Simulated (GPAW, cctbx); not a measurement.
# NaCl: deformation density and structure factors from DFT

Aim: compute the bonding part of the density of NaCl, find which reflections carry it, and see how it biases an ordinary refinement.

The structure was built from the rock-salt structure type, with a starting volume within about 10 % of a database entry's, and then relaxed; it need not be the stable form. All numbers below are calculated.

## Step 1: Relax the structure

The density hangs on the geometry, so cell and atoms are relaxed first, with the symmetry held. The cutoff is set higher than for the density because stress converges slowly with plane waves.

Settings: GPAW 26.7.0, PBE, 570 eV, 4×4×4 k-points, Fermi–Dirac width 0.05 eV, BFGS to 0.03 eV/Å.

```text
cell
1.0
     0.000000000    2.897140062    2.897140062
     2.897140062    0.000000000    2.897140062
     2.897140062    2.897140062    0.000000000
Na Cl
1 1
Direct
0.000000000 0.000000000 0.000000000
0.500000000 0.500000000 0.500000000
```

```console
$ OMP_NUM_THREADS=1 mpirun -n 4 gpaw python run.py > gpaw.log
```

```text
BFGS:    0       -6.760768        0.175498
BFGS:    1       -6.761985        0.164279
BFGS:    2       -6.768887        0.013287
cell  4.0176 4.0176 4.0176  60.00 60.00 60.00
volume 45.855 A^3, largest force 0.000 eV/A, largest stress 0.09 GPa
```

After 2 steps the volume has changed by -5.7 % and the energy by -0.008 eV; the largest stress left is 0.09 GPa. It took 7.3 s on 4 cores of Arm Neoverse V2 (shared host), peak memory 0.78 GiB.

Relaxed structure: Fm-3m (no. 225), a = 5.6818 Å, b = 5.6818 Å, c = 5.6818 Å, α = 90.00°, β = 90.00°, γ = 90.00°.

| atom | mult. | x | y | z |
| --- | --- | --- | --- | --- |
| Cl1 | 4 | 1/2 | 0 | 0 |
| Na1 | 4 | 0 | 0 | 0 |

## Step 2: The all-electron density

X-rays see the whole electron density, so the PAW density is rebuilt with its core regions. Subtracting spherical free atoms from the same code cancels the cores and leaves the deformation density Δρ, the part due to bonding.

Settings: PBE, 450 eV, 6×6×6 k-points, Fermi–Dirac width 0.05 eV; primitive cell of 2 atoms.

```console
$ OMP_NUM_THREADS=1 mpirun -n 4 gpaw python run.py > gpaw.log
```

```text
|iter:   1|       0s |   -6.816482 | -0.89 |       |
|iter:   2|       1s |   -6.799514 | -2.96 | -1.32 |
|iter:   3|       1s |   -6.745293 | -2.04 | -1.35 |
...
|iter:   6|       1s |   -6.752836c| -5.63 | -3.30 |
|iter:   7|       1s |   -6.752842c| -6.63 | -3.70 |
|iter:   8|       1s |   -6.752842c| -8.11c| -4.81c|
```

```text
grid (40, 40, 40)  electrons 28.000  moved by bonding 0.323 e
deformation density beyond 0.5 A of the nuclei: max 0.051, min -0.020 e/A^3
atom        x       y       z   Voronoi charge  moment
Cl1    0.5000  0.5000  0.5000     -0.259       0.00
Na2    0.0000  0.0000  0.0000      0.259       0.00
mean inner potential of superposed free atoms 10.035 V
total magnetic moment 0.000 muB
```

Deformation density in a plane through the shortest contact of the Cl atom at the origin, in 0.01 e/Å³ (clipped at ±99); x from -1.6 to 4.4 Å, y from 2.4 down to -2.4 Å:

```text
  2  -1  -2   0   0   0  -2  -1   2   4   1  -1   1   4   2   0
  0  -1  -2  -2  -1  -2  -2  -1   0   2   4   5   4   3   1  -1
 -1  -1  -1   0   0   0  -1  -1  -1   0   2   3   2   1  -1  -1
 -1  -1   1   2   3   2   1  -1  -1  -1  -1   0  -1  -1  -1  -1
 -1   1   3   4   5   4   3   1  -1  -2  -2  -1  -2  -2  -1   1
  0   2   4   1   .   1   4   2   0  -2   0   .   0  -2  -1   2
  0   3   5   .   .   .   5   3   0  -1   .   .   .  -1   0   3
  0   2   4   1   .   1   4   2   0  -2   0   .   0  -2  -1   2
 -1   1   3   4   5   4   3   1  -1  -2  -2  -1  -2  -2  -1   1
 -1   0   1   2   3   2   1  -1  -1  -1  -1   0  -1  -1  -1  -1
 -1  -1  -1   0   0   0  -1  -1  -1   0   2   3   2   1  -1  -1
  0  -1  -2  -2  -1  -2  -2  -1   0   2   4   5   4   3   1  -1
  2  -1  -2   0   0   0  -2  -1   2   4   1  -1   1   4   2   0
```

Atoms in or within 0.15 Å of the plane: Cl (0.0, 0.0), Na (2.8, 0.0) Å. Dots mark points within about 0.45 Å of a nucleus; large values next to them are atomic features.

Cl gains most (-0.26 e) and Na loses most (+0.26 e), as electronegativity suggests. Such charges fall far short of formal ones, since overlapping free atoms already put density on their neighbours. Along the shortest contact from the Cl atom at the map's origin, Cl–Na at 2.84 Å, Δρ is +0.01 e/Å³ at the midpoint and highest, +0.05, 0.88 Å from Cl (points within 0.5 Å of a nucleus left out): little piles up between the atoms, as in an ionic contact (the run has a band gap). Point values carry grid noise of about 0.01 e/Å³. The run needed 8 iterations, 3.2 s.

## Step 3: Structure factors

The Fourier components of Δρ, added to those of the free atoms, give the static X-ray structure factors; the Mott–Bethe relation turns them into the Fourier components V of the potential that fast electrons feel.

```text
static structure factors of the conventional cell: F in electrons, V (Mott-Bethe) in volts
   h  k  l      d  |F| table  |F| free   |F| DFT   change   |V| free  |V| DFT  change %
   1  1  1  3.2804    18.105    18.160    18.974    0.814     1.570    1.351    -13.9
   0  2  0  2.8409    85.633    85.597    86.150    0.553     5.325    5.213     -2.1
   0  2  2  2.0088    73.203    73.125    73.056   -0.070     3.920    3.927      0.2
   1  3  1  1.7131    10.905    11.139    10.884   -0.254     0.943    0.962      2.0
   2  2  2  1.6402    65.194    65.129    64.940   -0.189     3.151    3.164      0.4
   0  4  0  1.4204    59.509    59.452    59.416   -0.036     2.649    2.651      0.1
   1  3  3  1.3035    10.692    10.812    10.668   -0.144     0.560    0.566      1.1
   0  4  2  1.2705    55.207    55.148    55.091   -0.057     2.293    2.295      0.1
   2  4  2  1.1598    51.790    51.723    51.675   -0.048     2.026    2.028      0.1
   3  3  3  1.0935    11.545    11.555    11.502   -0.054     0.372    0.373      0.4
   1  5  1  1.0935    11.545    11.555    11.530   -0.025     0.372    0.373      0.2
   0  4  4  1.0044    46.568    46.490    46.484   -0.006     1.651    1.652      0.0
   1  5  3  0.9604    12.275    12.227    12.229    0.002     0.271    0.271     -0.0
   2  4  4  0.9470    44.476    44.401    44.401    0.000     1.515    1.515     -0.0
```

The largest X-ray change is +0.81 e on 111, 4.5 % of |F|. For electrons V goes as (Z − F)/g², so a change of F counts against Z − F, which is small at low angle and wherever the atoms' terms cancel: |V| of 111 moves by -13.9 % (1.57 to 1.35 V) against +4.5 % in |F|. The last three rows change by 0.01 e or less, against 0.81 e at the top: the effect is concentrated at low angle. The tabulated Hartree–Fock atoms differ from the free DFT atoms by up to 0.23 e, so the choice of reference atom matters too.

## Step 4: The functional ladder

The same geometry is run with other functionals, to see whether the bonding signal is larger than the spread between approximations. Free atoms are LDA for LDA and PBE otherwise, meta-GGAs and hybrids keep PBE cores; hybrids take a coarser mesh, so PBE is repeated on it.

```csv
run,ΔF 111 (e),ΔF 020 (e),ΔF 131 (e),q(Cl) (e),moved (e),time
PBE,+0.814,+0.553,-0.254,-0.259,0.323,3.2 s
LDA,+0.736,+0.456,-0.230,-0.235,0.291,3 s
revPBE,+0.865,+0.614,-0.295,-0.278,0.354,3.4 s
r2SCAN,+0.815,+0.567,-0.360,-0.274,0.361,6.4 s
HSE06 4×4×4,+0.828,+0.594,-0.328,-0.273,0.354,2.1 min
PBE 4×4×4,+0.815,+0.554,-0.254,-0.259,0.324,3 s
PBE 300 eV,+0.813,+0.551,-0.253,-0.258,0.320,3 s
PBE 650 eV,+0.815,+0.554,-0.252,-0.259,0.325,3.9 s
PBE 3×3×3,+0.825,+0.565,-0.255,-0.262,0.328,2.8 s
PBE width 1.2 (unsound),+0.684,+0.438,-0.213,-0.217,0.269,3.4 s
```

At the base's settings ΔF(111) spans +0.736 to +0.865 e, a spread of 16 % of the PBE value; over the three listed reflections the spread is at most 51 %, so the sign holds and the size hangs on the functional. Like for like on the coarse mesh, ΔF(111) goes from +0.815 e (PBE) to +0.828 e (HSE06), at 42 times the time; the mesh alone moves PBE by +0.001 e. The run marked unsound (smearing far too wide) misses ΔF(111) by 0.130 e. The hybrid runs use crystal symmetry and a single coarse mesh, with no separate check of either. Times are from shared hosts.

## Step 5: Refining ordinary atoms against data with bonding

Routine crystallography fits spherical atoms. To see the bias, intensities are simulated from tabulated atoms plus the DFT change ΔF, so that bonding alone can misfit (2084 reflections of the full sphere, merged to the counts below, to 0.45 Å, 0.5 % proportional noise plus counting noise, assumed isotropic U as listed, Δρ smeared by the mean U) and refined with cctbx over different ranges.

| range | data | R1 | GooF | U Cl1 (true 0.0069) | U Na1 (true 0.0078) | largest shift (Å) | Δρ max, min (e/Å³) |
| --- | --- | --- | --- | --- | --- | --- | --- |
| all data | 78 | 0.0029 | 1.86 | 0.0069 | 0.0078 | 0.0000 | 0.07, -0.04 |
| low resolution, d > 0.84 | 18 | 0.0035 | 3.45 | 0.0070 | 0.0078 | 0.0000 | 0.04, -0.02 |
| high order, d < 0.75 | 55 | 0.0025 | 1.01 | 0.0069 | 0.0078 | 0.0000 | 0.03, -0.03 |
| occupancies free, d > 0.7 | 26 | 0.0033 | 3.00 | 0.0069 | 0.0078 | 0.0000 | 0.06, -0.03 |

With all data GooF is 1.86, so the misfit of spherical atoms stands above the noise; the top residual peak lies 1.05 Å from Cl and 1.79 Å from Na. No U is off by more than 3 s.u. at low resolution. Symmetry fixes every coordinate, so the shifts are zero by construction. With Cl1 held at 1 and the scale free, the other occupancies refine to Na1 0.998(0.003), within three s.u. of full.

## Step 6: Answer

Bonding moves 0.32 e in the primitive cell of NaCl and changes the structure factors of the conventional cell in the table above by at most 0.81 e (111, 4.5 %). The shortest bond, Cl–Na, has Δρ = +0.01 e/Å³ at its midpoint, which with the charge transfer marks a mainly ionic contact. At the base's settings ΔF(111) spans +0.736 to +0.865 e, a spread of 16 % of the PBE value; over the three listed reflections the spread is at most 51 %, so the sign holds and the size hangs on the functional. With all data GooF is 1.86, so the misfit of spherical atoms stands above the noise. Limits: static density, frozen cores, no spin–orbit coupling.

[Outputs are excerpts: Python notices, other lines and further rows are left out; steps that failed or that the build refused (PBEsol, TPSS) are not shown.]

[Logs are printed without paths, hosts, clocks, repeated set-up lines and the standing remarks that a program may print on its own settings, such as how far it seeks lower states.]
